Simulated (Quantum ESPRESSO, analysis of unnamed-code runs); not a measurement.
## Vibrations at Zn_Al-H in AlP (F-43m) from displaced atoms (Quantum ESPRESSO)

The cell holds 65 atoms: 31 Al, 32 P, 1 Zn and 1 H. Its edges and angles: a = 11.011 Å, b = 11.011 Å, c = 11.011 Å, α = 90.0°, β = 90.0°, γ = 90.0°. It derives from AlP. Nearest the centre at fractional (0.375, 0.375, 0.375): P8 at 0.36 Å, H65 at 1.06 Å, Al34 at 2.48 Å, Al19 at 2.49 Å, Al12 at 2.49 Å, Zn57 at 3.01 Å, P38 at 3.89 Å, P37 at 3.89 Å.

| Item | Value |
| --- | --- |
| method | Quantum ESPRESSO plane-wave DFT, PBE, GBRV 1.5 PBE potentials; relaxation of all atoms of a defect supercell at fixed charge in a uniform background (and 2 further levels or steps) |
| program | Quantum ESPRESSO 7.5 and analysis of the unnamed code runs 0.2.0 |
| settings of one run | cutoff 612.256 eV, 145 bands, valence H: 1.0, Al: 3.0, Zn: 20.0, P: 5.0 e, potential kinds H: us, Al: us, Zn: us, P: us |
| cost | 19 runs, 45 min in all on 4 MPI ranks of Arm Neoverse V2, shared host (the runs of this entry) |
| notes | The program’s warnings: negative rho. Limits: harmonic modes at zero temperature, one cell at the zone centre, and PBE’s own bond lengths, which move frequencies by a few per cent; hydrogen in a bridge or a short hydrogen bond is strongly anharmonic, and modes on the outer displaced atoms depend on the cut. |
| atoms displaced | 3 |
| highest modes | 2370, 439 (2 modes), 291, 289 cm⁻¹ |
| highest mode lies on | H65, share 0.97 |

The highest mode lies at 2370 cm⁻¹, with a share of 0.97 on H65. In the relaxed cell the nearest neighbours of H65 are P8 at 1.42 Å, Zn57 at 1.95 Å and Al12 at 3.01 Å.

[Hosts, paths, dates, database ids (printed as entryN), source tags and the programs' standing remarks are cut or masked in the printed files.]
